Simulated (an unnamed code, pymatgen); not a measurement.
# NaN2: calculated diffraction lines

Space group P6/mmm (no. 191), a = 3.0887 Å, c = 3.6507 Å.

```
site  atom    x    y    z
  1a    Na    0    0    0
  2d     N  2/3  1/3  1/2
```

The structure is made up (other elements in a known structure type) and was relaxed with DFT (r2SCAN) in that symmetry; it need not be stable.

Q: Which lines appear with Cu Kα1 X-rays, λ = 1.54056 Å between 10° and 115°, and how strong are they (lines of intensity 1 or more; isotropic B of 0.62 Å² (Na) and 0.93 Å² (N))?

```
 2θ (°)   d (Å)      I  hkl
 24.361  3.6507    1.4  001
 33.473  2.6749    8.5  100
 41.831  2.1577  100.0  101
 49.920  1.8254   15.4  002
 59.839  1.5443   22.5  110
 61.445  1.5078    3.7  102
 70.331  1.3374    1.2  200
 75.667  1.2558   10.4  201
 81.588  1.1790   13.1  112
 88.119  1.1077    6.0  103
104.478  0.9743    7.9  211
```

The strongest lines are 101 at 41.83°, 110 at 59.84° and 002 at 49.92°. These are simulated lines (pymatgen; kinematic powder X-ray diffraction, neutral independent atoms without anomalous dispersion, Lorentz-polarisation factor of an unpolarised beam without monochromator).

Intensity goes as |F|² × multiplicity × Lorentz-polarisation factor, with F = Σ f exp(−B s²) × Σ exp 2πi(hx + ky + lz) over the elements, s = sin θ/λ (f in electrons):

| hkl | s (Å⁻¹) | Na: f·T × phase sum | N: f·T × phase sum | abs F | m | LP | I |
| --- | --- | --- | --- | --- | --- | --- | --- |
| 101 | 0.232 | 7.60 × (1.00) | 3.88 × (1.00) | 11.5 | 12 | 13.1 | 100.0 |
| 112 | 0.424 | 4.64 × (1.00) | 1.90 × (2.00) | 8.4 | 12 | 3.2 | 13.1 |
| 200 | 0.374 | 5.39 × (1.00) | 2.24 × (-1.00) | 3.1 | 6 | 4.1 | 1.2 |

For 101, |F| is 75 % of what all atoms in phase would give; for 200 it is 32 %.

Q: Which lines appear with neutrons of λ = 1.622 Å between 5° and 80°, and how strong are they (lines of intensity 0.1 or more; no thermal factor)?

```
2θ (°)   d (Å)      I  hkl
25.670  3.6507   61.2  001
35.299  2.6749   14.5  100
44.156  2.1577  100.0  101
52.756  1.8254   36.5  002
63.356  1.5443   82.6  110
65.080  1.5078   10.4  102
69.528  1.4223   66.1  111
74.657  1.3374    4.4  200
```

The strongest lines are 101 at 44.16°, 110 at 63.36° and 111 at 69.53°. These are simulated lines (pymatgen; kinematic powder neutron diffraction, constant wavelength, bound coherent scattering lengths of natural elements, Lorentz factor 1/(sin² θ cos θ), nuclear scattering alone).

Scattering powers: Na Z = 11, b = 3.63 fm and N Z = 7, b = 9.36 fm.

Among the lines of one family that both lists hold, without thermal factors and against the in-phase sum, |F| of 001 gains most on going from X-rays to neutrons (I = 1.4 with X-rays, 61.2 with neutrons) and that of 101 loses most (100.0 and 100.0); the two scales and wavelengths differ, so compare d, not 2θ.

What the underlying runs cost (NaN2), all on 4 threads of Arm Neoverse V2, shared host:

| program | run | level | atoms | k-mesh | cutoff | wall time |
| --- | --- | --- | --- | --- | --- | --- |
| pymatgen | X-ray powder pattern | – | – | – | – | 1.2 s |
| pymatgen | neutron powder pattern | – | – | – | – | 1.2 s |
| unnamed code | cell relaxation | r2SCAN | 3 | 9×9×7 | 500 eV | 7.7 s |

[Logs are printed without paths, hosts, clocks, repeated set-up lines and the standing remarks that a program may print on its own settings, such as how far it seeks lower states.]

[A formula made up here can match a known compound.]
